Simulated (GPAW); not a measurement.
# Mo L₃-edge XANES of MoS2 (R3m)

How does the Mo L₃ edge of MoS2 (R3m) move when the bonds are compressed or stretched?

Main program and level: GPAW 26.7.0; X-ray absorption from dipole matrix elements to empty bands, plane-wave PAW PBE.

This is a report of a sequence of runs, with most program output left out.

## Step 1: The starting structure

Symmetry: R3m, No. 160, trigonal system. Conventional cell: a = 3.160 Å, b = 3.160 Å, c = 18.450 Å, α = 90.00°, β = 90.00°, γ = 120.00°. Mo has 6 S at 2.39 Å nearest. S has 3 Mo at 2.39 Å nearest. Nearest to S lie 3 Mo at 2.39 Å. Farther neighbours and most contacts between anions are not listed.

## Step 2: Ground state of the crystal

The ground state comes first: it tells whether the system has a gap, which decides how the excited electron is treated.

scf.py reads:

```python
import numpy as np
from ase import Atoms
from ase.parallel import parprint, paropen
from gpaw import GPAW, PW, FermiDirac, Mixer, MixerDif, setup_paths
from gpaw.test import gen
setup_paths.insert(0, '.')
gen('Mo', name='nch2p', xcname='PBE', corehole=(2, 1, 0), write_xml=True)
from gpaw.mpi import world
world.barrier()

atoms = Atoms('MoS2',
    cell=[[1.58, 0.91221343, 6.15],
     [-1.58, 0.91221343, 6.15],
     [0, -1.82442685, 6.15]],
    scaled_positions=[[0, 0, 0],
     [0.417, 0.417, 0.417],
     [0.25, 0.25, 0.25]],
    pbc=True)
atoms.calc = calc = GPAW(legacy_gpaw=True, mode=PW(430, force_complex_dtype=True), xc='PBE', setups={0: 'nch2p'},
    kpts={'size': (9, 9, 9), 'gamma': True}, occupations=FermiDirac(0.05),
    charge=0, mixer=Mixer(0.1, 5, 50), maxiter=150,
    convergence={'density': 0.0001, 'eigenstates': 1e-6}, txt='scf.txt')
energy = atoms.get_potential_energy() + calc.get_reference_energy()
ef = calc.get_fermi_level()
out = dict(energy=energy, fermi=ef, forces=atoms.get_forces().tolist())
parprint(f'all-electron energy {energy:.4f} eV, Fermi level {ef:.4f} eV')
ev = np.array([[calc.get_eigenvalues(k, s) for k in range(len(calc.get_ibz_k_points()))] for s in range(calc.get_number_of_spins())])
out['homo'], out['lumo'], out['counts'] = ev[ev < ef].max(), ev[ev > ef].min(), sorted(set((ev < ef).sum((0, 2)).tolist()))
out['filled'] = (ev[:, 0] < ef).sum(1).tolist()
import json
with paropen('out.json', 'w') as f:
    json.dump(out, f)
```

Command:

```
> OMP_NUM_THREADS=1 mpirun -n 4 gpaw python scf.py
```

The job ended after 43 s (4 MPI ranks of Arm Neoverse V2, shared host; peak memory 0.25 GiB; 2.9 min of CPU time).

The mesh shows a gap of 0.92 eV, so the hole is first treated in a charged cell, without the excited electron.

## Step 3: Supercell without a hole, the energy reference

The photon energy needs a difference of total energies, so the cell and mesh of the coming hole run are first run without a hole.

Changes to scf.py since step 2:

```diff
@@ -10,12 +10,18 @@
 
-atoms = Atoms('MoS2',
-    cell=[[1.58, 0.91221343, 6.15],
-     [-1.58, 0.91221343, 6.15],
-     [0, -1.82442685, 6.15]],
+atoms = Atoms('Mo3S6',
+    cell=[[0, 5.47328055, 0],
+     [4.74, 2.73664028, 0],
+     [-1.58, -0.91221343, -6.15]],
     scaled_positions=[[0, 0, 0],
-     [0.417, 0.417, 0.417],
-     [0.25, 0.25, 0.25]],
+     [0.33333333, 0.33333333, 0],
+     [0.66666667, 0.66666667, 0],
+     [0, 0.583, 0.749],
+     [0.33333333, 0.91633333, 0.749],
+     [0.66666667, 0.24966667, 0.749],
+     [0, 0.75, 0.25],
+     [0.33333333, 0.08333333, 0.25],
+     [0.66666667, 0.41666667, 0.25]],
     pbc=True)
 atoms.calc = calc = GPAW(legacy_gpaw=True, mode=PW(430, force_complex_dtype=True), xc='PBE', setups={0: 'nch2p'},
-    kpts={'size': (9, 9, 9), 'gamma': True}, occupations=FermiDirac(0.05),
+    kpts={'size': (4, 4, 3), 'gamma': True}, occupations=FermiDirac(0.02),
     charge=0, mixer=Mixer(0.1, 5, 50), maxiter=150,
```

Elapsed: 29 s, on 4 MPI ranks; peak memory 0.25 GiB; 1.9 min of CPU time.

Reference energy: -395614.020 eV with the cores included.

## Step 4: Spectrum with FCH, Mo atom 1

The holes are 5.5 Å apart. In GPAW the data set carries the hole's charge, so charge=0 means a charged cell and charge=-1 a neutral one. The excited electron is left out and a uniform background balances the charge. After the field has converged, empty bands are computed with the density fixed and the dipole matrix elements are summed.

The absorber has 6 S at 2.39 Å (trigonal prismatic, site symmetry 3m).

xas.py reads:

```python
import numpy as np
from ase import Atoms
from ase.parallel import parprint, paropen
from gpaw import GPAW, PW, FermiDirac, Mixer, MixerDif, setup_paths
from gpaw.test import gen
setup_paths.insert(0, '.')
gen('Mo', name='fch2p', xcname='PBE', corehole=(2, 1, 1), write_xml=True)
from gpaw.mpi import world
world.barrier()

atoms = Atoms('Mo3S6',
    cell=[[0, 5.47328055, 0],
     [4.74, 2.73664028, 0],
     [-1.58, -0.91221343, -6.15]],
    scaled_positions=[[0, 0, 0],
     [0.33333333, 0.33333333, 0],
     [0.66666667, 0.66666667, 0],
     [0, 0.583, 0.749],
     [0.33333333, 0.91633333, 0.749],
     [0.66666667, 0.24966667, 0.749],
     [0, 0.75, 0.25],
     [0.33333333, 0.08333333, 0.25],
     [0.66666667, 0.41666667, 0.25]],
    pbc=True)
atoms.calc = calc = GPAW(legacy_gpaw=True, mode=PW(430, force_complex_dtype=True), xc='PBE', setups={0: 'fch2p'},
    kpts={'size': (4, 4, 3), 'gamma': True}, occupations=FermiDirac(0.02),
    charge=0, mixer=Mixer(0.1, 5, 50), maxiter=150,
    convergence={'density': 0.0001, 'eigenstates': 1e-6}, txt='scf.txt')
energy = atoms.get_potential_energy() + calc.get_reference_energy()
ef = calc.get_fermi_level()
out = dict(energy=energy, fermi=ef, forces=atoms.get_forces().tolist())
parprint(f'all-electron energy {energy:.4f} eV, Fermi level {ef:.4f} eV')
ev = np.array([[calc.get_eigenvalues(k, s) for k in range(len(calc.get_ibz_k_points()))] for s in range(calc.get_number_of_spins())])
out['homo'], out['lumo'], out['counts'] = ev[ev < ef].max(), ev[ev > ef].min(), sorted(set((ev < ef).sum((0, 2)).tolist()))
out['filled'] = (ev[:, 0] < ef).sum(1).tolist()

from ase.units import Ha
from gpaw.xas import dipole_matrix_elements
nb = int(calc.get_number_of_electrons() / 2) + 113
top, nb = nb, nb + 8 + nb // 12
nscf = calc.fixed_density(kpts={'size': (5, 5, 4), 'gamma': True}, nbands=nb,
    convergence={'bands': top, 'eigenstates': 5e-3}, maxiter=60, txt='nscf.txt')
cell = atoms.cell.array
ops = [cell.T @ U.T @ np.linalg.inv(cell.T) for U in nscf.wfs.kd.symmetry.op_scc]
filled = [39]  # bands filled in the ground state, by spin
E = np.arange(-6, 34, 0.1)
fwhm = np.interp(E, [4, 25], [1.78, 3.5])
Y, X, zero, highest = 0, 0, 1e9, 1e9
for spin in range(nscf.get_number_of_spins()):
    wfs = nscf.wfs
    mine = wfs.bd.get_slice()  # this rank's bands
    A = dipole_matrix_elements(wfs.setups[0])
    eps = np.zeros((wfs.kd.nibzkpts, nb))
    d = np.zeros((3, A.shape[1], wfs.kd.nibzkpts, nb), complex)
    for kpt in wfs.kpt_u:
        if kpt.s == spin and 0 in kpt.P_ani:
            eps[kpt.k, mine] = kpt.eps_n * Ha
            d[:, :, kpt.k, mine] = (kpt.weight * wfs.nspins / 2) ** 0.5 * np.inner(A, kpt.P_ani[0])
    world.sum(eps)
    world.sum(d)
    T = np.einsum('amkn,bmkn->abkn', d, d.conj()).real
    T = sum(np.einsum('ai,ijkn,bj->abkn', R, T, R) for R in ops) / len(ops)
    empty = np.ones_like(eps, bool) & (np.arange(nb) >= filled[spin])
    zero, highest = min(zero, eps[empty].min()), min(highest, eps[:, top - 1].min())
    lines = [(eps, T, empty)] if spin == 0 else lines + [(eps, T, empty)]
for eps, T, empty in lines:
    f = np.einsum('aakn->akn', T).reshape(3, -1)
    x = eps.ravel() - zero
    w = np.interp(x, E, fwhm) / 2.35482
    g = np.exp(-0.5 * ((E[:, None] - x) / w) ** 2) / (w * (2 * np.pi) ** 0.5)
    Y = Y + (f * empty.ravel()) @ g.T
    X = X + (f * ~empty.ravel()) @ g.T
out.update(E=E.round(2).tolist(), xas=Y.tolist(), xes=X.tolist(), zero=zero, valid=highest - zero, nk=len(eps), nb=nb)
for i in range(0, len(E), 10):
    parprint(f'{E[i]:7.2f}', *(f'{v:10.3e}' for v in Y[:, i]))
import json
with paropen('out.json', 'w') as f:
    json.dump(out, f)
```

Command:

```
> OMP_NUM_THREADS=1 mpirun -n 4 gpaw python xas.py
```

It took 2.2 min on 4 MPI ranks; peak memory 0.47 GiB.

The Mo L₃ spectrum, Mo atom 1, full core hole (charged cell) (energy from the lowest empty level; intensity scaled to a mean of 1 over the first 20 eV; polarised curves are means over the symmetry-equivalent atoms):

```
E (eV)  isotropic  ε ⊥ c  ε ∥ c
  -2.0       0.01   0.01   0.01
  -1.5       0.06   0.06   0.05
  -1.0       0.27   0.29   0.21
  -0.5       0.93   1.03   0.72
   0.0       2.21   2.44   1.75
   0.5       3.81   4.09   3.26
   1.0       4.93   5.06   4.66
   1.5       4.89   4.75   5.17
   2.0       3.93   3.59   4.62
   2.5       2.67   2.30   3.41
   3.0       1.63   1.33   2.22
   3.5       0.93   0.74   1.33
   4.0       0.48   0.37   0.68
   4.5       0.23   0.20   0.29
   5.0       0.15   0.17   0.11
   5.5       0.19   0.24   0.09
   6.0       0.26   0.33   0.13
   6.5       0.35   0.43   0.20
   7.0       0.45   0.53   0.30
   7.5       0.56   0.63   0.42
   8.0       0.66   0.72   0.53
   8.5       0.73   0.78   0.63
   9.0       0.78   0.82   0.70
   9.5       0.80   0.82   0.75
  10.0       0.79   0.80   0.76
  10.5       0.75   0.75   0.76
  11.0       0.71   0.70   0.73
  11.5       0.67   0.65   0.70
  12.0       0.63   0.62   0.66
  12.5       0.61   0.60   0.63
  13.0       0.59   0.59   0.59
  13.5       0.57   0.58   0.56
  14.0       0.55   0.56   0.53
  14.5       0.53   0.53   0.52
  15.0       0.51   0.50   0.51
  15.5       0.48   0.47   0.50
  16.0       0.45   0.43   0.49
  16.5       0.41   0.39   0.46
  17.0       0.37   0.35   0.42
  17.5       0.33   0.31   0.37
  18.0       0.31   0.30   0.33
  18.5       0.31   0.31   0.31
  19.0       0.33   0.34   0.31
  19.5       0.36   0.37   0.32
  20.0       0.39   0.41   0.34
  20.5       0.42   0.45   0.36
  21.0       0.45   0.48   0.38
  21.5       0.47   0.50   0.41
  22.0       0.48   0.51   0.42
  22.5       0.49   0.51   0.44
  23.0       0.49   0.51   0.45
  23.5       0.48   0.50   0.46
  24.0       0.47   0.48   0.46
  24.5       0.46   0.46   0.46
  25.0       0.44   0.43   0.45
  25.5       0.42   0.41   0.45
  26.0       0.41   0.40   0.44
  26.5       0.41   0.40   0.44
  27.0       0.41   0.40   0.44
  27.5       0.42   0.41   0.45
  28.0       0.43   0.42   0.46
  28.5       0.45   0.44   0.46
  29.0       0.45   0.45   0.47
  29.5       0.46   0.45   0.47
  30.0       0.46   0.45   0.47
  30.5       0.45   0.45   0.46
  31.0       0.44   0.44   0.45
  31.5       0.43   0.43   0.43
  32.0       0.41   0.41   0.41
```

Main maxima below 30 eV (height): 1.2 eV (5.06), 9.6 eV (0.80) and 22.8 eV (0.49). At an L edge the dipole rule selects empty d (and weakly s) states on the absorber, and the strong line at the onset measures the empty part of its d band.

The energy difference (zero at 2547 eV) isn't read as a photon energy: for so heavy an absorber the terms left out (core spin–orbit splitting, the hole's spin, the functional's error) amount to tens of eV or more.

## Step 5: Reference energy of the supercell

The cell changes for the next run, so it gets a reference energy of its own.

The cell differs from the one that the last finished run ended in (a 5.473 → 5.362 Å, b 5.473 → 5.362 Å, c 6.415 → 6.284 Å).

Changes to scf.py since step 3:

```diff
@@ -11,5 +11,5 @@
 atoms = Atoms('Mo3S6',
-    cell=[[0, 5.47328055, 0],
-     [4.74, 2.73664028, 0],
-     [-1.58, -0.91221343, -6.15]],
+    cell=[[0, 5.3615496, 0],
+     [4.64323816, 2.6807748, 0],
+     [-1.54774605, -0.8935916, -6.02445457]],
     scaled_positions=[[0, 0, 0],
```

Command:

```
> OMP_NUM_THREADS=1 mpirun -n 4 gpaw python scf.py
```

The job ended after 27 s (4 MPI ranks; peak memory 0.25 GiB; 1.8 min of CPU time).

Reference energy: -395613.370 eV with the cores included.

## Step 6: Spectrum with FCH, Mo atom 1

Shorter bonds are expected to push antibonding states and scattering resonances up, and longer ones down; the cell is scaled to test that.

Changed against the first core-hole run: volume scale from 1 to 0.94.

Changes to xas.py since step 4:

```diff
@@ -11,5 +11,5 @@
 atoms = Atoms('Mo3S6',
-    cell=[[0, 5.47328055, 0],
-     [4.74, 2.73664028, 0],
-     [-1.58, -0.91221343, -6.15]],
+    cell=[[0, 5.3615496, 0],
+     [4.64323816, 2.6807748, 0],
+     [-1.54774605, -0.8935916, -6.02445457]],
     scaled_positions=[[0, 0, 0],
@@ -38,3 +38,3 @@
 from gpaw.xas import dipole_matrix_elements
-nb = int(calc.get_number_of_electrons() / 2) + 113
+nb = int(calc.get_number_of_electrons() / 2) + 107
 top, nb = nb, nb + 8 + nb // 12
```

Command:

```
> OMP_NUM_THREADS=1 mpirun -n 4 gpaw python xas.py
```

Wall time 2 min (4 MPI ranks); peak memory 0.45 GiB; 8 min of CPU time.

```
E (eV)  first run  this run
  -2.0       0.01      0.01
  -1.0       0.27      0.22
   0.0       2.21      1.88
   1.0       4.93      4.51
   2.0       3.93      3.94
   3.0       1.63      1.80
   4.0       0.48      0.66
   5.0       0.15      0.20
   6.0       0.26      0.25
   7.0       0.45      0.42
   8.0       0.66      0.64
   9.0       0.78      0.80
  10.0       0.79      0.83
  11.0       0.71      0.76
  12.0       0.63      0.66
  13.0       0.59      0.61
  14.0       0.55      0.58
  15.0       0.51      0.53
  16.0       0.45      0.48
  17.0       0.37      0.41
  18.0       0.31      0.32
  19.0       0.33      0.29
  20.0       0.39      0.34
  21.0       0.45      0.40
  22.0       0.48      0.44
  23.0       0.49      0.47
  24.0       0.47      0.48
  25.0       0.44      0.46
  26.0       0.41      0.42
  27.0       0.41      0.39
  28.0       0.43      0.39
  29.0       0.45      0.41
  30.0       0.46      0.43
  31.0       0.44      0.44
  32.0       0.41      0.42
```

The scaled spectrum changes by 8 % r.m.s. The highest intensity below 24 eV goes from 1.2 eV (5.06) to 1.4 eV (4.74).

The photon energy of the zero moves by -0.08 eV.

## Step 7: Supercell without a hole, the energy reference

The cell differs from the one that the last finished run ended in (a 5.362 → 5.418 Å, b 5.362 → 5.418 Å, c 6.284 → 6.350 Å).

Changes to scf.py since step 5:

```diff
@@ -11,5 +11,5 @@
 atoms = Atoms('Mo3S6',
-    cell=[[0, 5.3615496, 0],
-     [4.64323816, 2.6807748, 0],
-     [-1.54774605, -0.8935916, -6.02445457]],
+    cell=[[0, 5.41799111, 0],
+     [4.69211794, 2.70899555, 0],
+     [-1.56403931, -0.90299852, -6.08787454]],
     scaled_positions=[[0, 0, 0],
```

Command:

```
> OMP_NUM_THREADS=1 mpirun -n 4 gpaw python scf.py
```

Wall time 28 s (4 MPI ranks); peak memory 0.25 GiB; 1.9 min of CPU time.

Reference energy: -395613.781 eV with the cores included.

## Step 8: Spectrum with FCH, Mo atom 1

Changed against the first core-hole run: volume scale from 1 to 0.97.

Changes to xas.py since step 6:

```diff
@@ -11,5 +11,5 @@
 atoms = Atoms('Mo3S6',
-    cell=[[0, 5.3615496, 0],
-     [4.64323816, 2.6807748, 0],
-     [-1.54774605, -0.8935916, -6.02445457]],
+    cell=[[0, 5.41799111, 0],
+     [4.69211794, 2.70899555, 0],
+     [-1.56403931, -0.90299852, -6.08787454]],
     scaled_positions=[[0, 0, 0],
@@ -38,3 +38,3 @@
 from gpaw.xas import dipole_matrix_elements
-nb = int(calc.get_number_of_electrons() / 2) + 107
+nb = int(calc.get_number_of_electrons() / 2) + 110
 top, nb = nb, nb + 8 + nb // 12
```

Command:

```
> OMP_NUM_THREADS=1 mpirun -n 4 gpaw python xas.py
```

Run time: 2.1 min. Hardware: 4 MPI ranks; peak memory 0.46 GiB; 8.4 min of CPU time.

```
E (eV)  first run  this run
  -2.0       0.01      0.01
  -1.0       0.27      0.24
   0.0       2.21      2.05
   1.0       4.93      4.72
   2.0       3.93      3.94
   3.0       1.63      1.72
   4.0       0.48      0.56
   5.0       0.15      0.17
   6.0       0.26      0.26
   7.0       0.45      0.44
   8.0       0.66      0.65
   9.0       0.78      0.79
  10.0       0.79      0.81
  11.0       0.71      0.73
  12.0       0.63      0.65
  13.0       0.59      0.60
  14.0       0.55      0.56
  15.0       0.51      0.52
  16.0       0.45      0.47
  17.0       0.37      0.39
  18.0       0.31      0.31
  19.0       0.33      0.31
  20.0       0.39      0.36
  21.0       0.45      0.42
  22.0       0.48      0.46
  23.0       0.49      0.48
  24.0       0.47      0.48
  25.0       0.44      0.45
  26.0       0.41      0.42
  27.0       0.41      0.40
  28.0       0.43      0.41
  29.0       0.45      0.43
  30.0       0.46      0.45
  31.0       0.44      0.44
  32.0       0.41      0.42
```

The scaled spectrum changes by 4 % r.m.s. The highest intensity below 24 eV stays at 1.2 eV.

The photon energy of the zero moves by -0.04 eV.

## Step 9: Supercell without a hole, the energy reference

The cell differs from the one that the last finished run ended in (a 5.418 → 5.527 Å, b 5.418 → 5.527 Å, c 6.350 → 6.478 Å).

Changes to scf.py since step 7:

```diff
@@ -11,5 +11,5 @@
 atoms = Atoms('Mo3S6',
-    cell=[[0, 5.41799111, 0],
-     [4.69211794, 2.70899555, 0],
-     [-1.56403931, -0.90299852, -6.08787454]],
+    cell=[[0, 5.52747497, 0],
+     [4.78693375, 2.76373749, 0],
+     [-1.59564458, -0.92124583, -6.21089505]],
     scaled_positions=[[0, 0, 0],
```

Command:

```
> OMP_NUM_THREADS=1 mpirun -n 4 gpaw python scf.py
```

Elapsed: 29 s, on 4 MPI ranks; peak memory 0.25 GiB.

Reference energy: -395614.113 eV with the cores included.

## Step 10: Spectrum with FCH, Mo atom 1

Changed against the first core-hole run: volume scale from 1 to 1.03.

Changes to xas.py since step 8:

```diff
@@ -11,5 +11,5 @@
 atoms = Atoms('Mo3S6',
-    cell=[[0, 5.41799111, 0],
-     [4.69211794, 2.70899555, 0],
-     [-1.56403931, -0.90299852, -6.08787454]],
+    cell=[[0, 5.52747497, 0],
+     [4.78693375, 2.76373749, 0],
+     [-1.59564458, -0.92124583, -6.21089505]],
     scaled_positions=[[0, 0, 0],
@@ -38,3 +38,3 @@
 from gpaw.xas import dipole_matrix_elements
-nb = int(calc.get_number_of_electrons() / 2) + 110
+nb = int(calc.get_number_of_electrons() / 2) + 116
 top, nb = nb, nb + 8 + nb // 12
```

Command:

```
> OMP_NUM_THREADS=1 mpirun -n 4 gpaw python xas.py
```

The job ended after 2.2 min (4 MPI ranks; peak memory 0.48 GiB; 8.7 min of CPU time).

```
E (eV)  first run  this run
  -2.0       0.01      0.01
  -1.0       0.27      0.29
   0.0       2.21      2.37
   1.0       4.93      5.12
   2.0       3.93      3.91
   3.0       1.63      1.53
   4.0       0.48      0.39
   5.0       0.15      0.14
   6.0       0.26      0.28
   7.0       0.45      0.47
   8.0       0.66      0.66
   9.0       0.78      0.77
  10.0       0.79      0.77
  11.0       0.71      0.69
  12.0       0.63      0.62
  13.0       0.59      0.58
  14.0       0.55      0.54
  15.0       0.51      0.49
  16.0       0.45      0.44
  17.0       0.37      0.36
  18.0       0.31      0.32
  19.0       0.33      0.35
  20.0       0.39      0.41
  21.0       0.45      0.47
  22.0       0.48      0.49
  23.0       0.49      0.49
  24.0       0.47      0.47
  25.0       0.44      0.44
  26.0       0.41      0.42
  27.0       0.41      0.43
  28.0       0.43      0.46
  29.0       0.45      0.47
  30.0       0.46      0.46
  31.0       0.44      0.44
  32.0       0.41      0.41
```

Against the first run the r.m.s. difference is 4 %. The highest intensity below 24 eV stays at 1.2 eV.

The photon energy of the zero moves by +0.03 eV.

## Step 11: Reference energy of the supercell

The cell differs from the one that the last finished run ended in (a 5.527 → 5.581 Å, b 5.527 → 5.581 Å, c 6.478 → 6.541 Å).

Changes to scf.py since step 9:

```diff
@@ -11,5 +11,5 @@
 atoms = Atoms('Mo3S6',
-    cell=[[0, 5.52747497, 0],
-     [4.78693375, 2.76373749, 0],
-     [-1.59564458, -0.92124583, -6.21089505]],
+    cell=[[0, 5.58062703, 0],
+     [4.83296478, 2.79031352, 0],
+     [-1.61098826, -0.93010451, -6.27061886]],
     scaled_positions=[[0, 0, 0],
```

Command:

```
> OMP_NUM_THREADS=1 mpirun -n 4 gpaw python scf.py
```

Run time: 29 s. Hardware: 4 MPI ranks; peak memory 0.25 GiB; 1.9 min of CPU time.

Reference energy: -395614.079 eV with the cores included.

[end of part 1 of 2]

[Logs are printed without paths, hosts, clocks, repeated set-up lines and the standing remarks that a program may print on its own settings, such as how far it seeks lower states.]

[Hosts, paths, dates, database ids (printed as entryN), source tags and the programs' standing remarks are cut or masked in the printed files.]

[Lists of maxima count a maximum above −3 eV only where it reaches 4 % of the highest in the window and stands out from its surroundings by 2 % of it (1.5 % where it reaches 55 %); shoulders and weaker maxima are passed over, and of the rest the first, up to two pre-edge ones and the few strongest are named.]
